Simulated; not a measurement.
Records of electronic-structure calculations.

### C monolayer: the cell at rest

The cell holds 2 atoms: 2 C. Its edges and angles: a = 2.445 Å, b = 2.445 Å, c = 23.800 Å, α = 90.0°, β = 90.0°, γ = 120.0°. Vacuum lies along c.

* method: DFT LDA, scalar-relativistic, plane waves, PAW
* program: unnamed code
* settings of one run: cutoff 420 eV, 21×21×1 k-mesh, Methfessel-Paxton occupations, smearing width 0.15 eV
* cost: 4 runs, 7.5 s in all on 8 threads of Arm Neoverse V2, shared host (the runs of this entry)
* notes: Values taken over the cell’s volume include its vacuum. The program’s warnings: xc potential rough in thin density. The starting cell was built on a prototype and not taken from a measurement.
* space group after relaxation (within 0.01 Å): P6/mmm
* lattice constant a: 2.445 Å
* lattice constant b: 2.445 Å
* area per atom: 2.59 Å²

The forces vanish by symmetry, within the tolerances set. The relaxation keeps the symmetry of its start, so it says nothing on stability against lower symmetry.

[Hosts, paths, dates, database ids (printed as entryN), source tags and the programs' standing remarks are cut or masked in the printed files.]
